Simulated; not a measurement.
# TiSe2 monolayer (2H): energy less the reference against strain, fitted and tested on a withheld row

System: TiSe2 monolayer (2H), 1 Ti and 2 Se in the cell. From the study “TiSe2 monolayer (2H): modes against biaxial strain in the plane of the sheet”.

Method: DFT PBE, scalar-relativistic, plane waves, PAW; PAW set soft_1. Settings shared by all rows: cutoff 420 eV. The starting cell was built on a prototype and not taken from a measurement. Only the zone centre was solved, so an instability at another wavevector cannot show here.

Energies are extrapolated to zero smearing, and E0 is that at rest; the cell is clamped and the atoms are relaxed.

Results; the value marked ? is withheld:

```csv
strain (%),energy less the reference (meV/atom)
-3,21.15
-2,9.19
-1,2.25
0,0.00
1,2.17
2,8.48
3,18.68
4,?
5,49.82
```

Q: What energy less the reference should the row at strain = 4 % hold? Fit a suitable law to the other rows.

**Law.** Counted from rest, the energy starts with the square of the strain, and a cubic term holds the first anharmonic part. In symbols, E = c2 x² + c3 x³, x in %, with energy less the reference in meV/atom.

**Fit.** Least squares on 7 rows gives c2 = 2.2141 and c3 = -0.044385.

| strain (%) | computed | fit | computed − fit |
| --- | --- | --- | --- |
| -3 | 21.15 | 21.125 | 0.025 |
| -2 | 9.19 | 9.211 | -0.021 |
| -1 | 2.25 | 2.258 | -0.008 |
| 1 | 2.17 | 2.170 | 0.000 |
| 2 | 8.48 | 8.501 | -0.021 |
| 3 | 18.68 | 18.729 | -0.049 |
| 5 | 49.82 | 49.804 | 0.016 |

The cubic term is negative, so stretching costs less than compression of the same size.

**Prediction.** At strain = 4 % the law predicts 32.585 meV/atom. The computed value is 32.53 meV/atom, 0.055 below the prediction. The row lies between fitted rows, so this is an interpolation. The miss is 2.2 times the rms residual of the fit, 0.024.

Measured cost of this study's runs, whether or not they are used above (PBE, TiSe2, 3 atoms, cutoff 420 eV), all on 4 threads of Arm Neoverse V1, shared host:

| run | k-mesh | runs | wall time |
| --- | --- | --- | --- |
| cell relaxation | 6×6×1 | 1 | 13 s |
| cell relaxation | 9×9×1 | 2 | 16 to 20 s each |
| DFPT phonons | 9×9×1 | 9 | 46 to 69 s each |
| relaxation of atoms | 9×9×1 | 8 | 12 to 16 s each |

[Logs are printed without paths, hosts, clocks, repeated set-up lines and the standing remarks that a program may print on its own settings, such as how far it seeks lower states.]

[Hosts, paths, dates, database ids (printed as entryN), source tags and the programs' standing remarks are cut or masked in the printed files.]
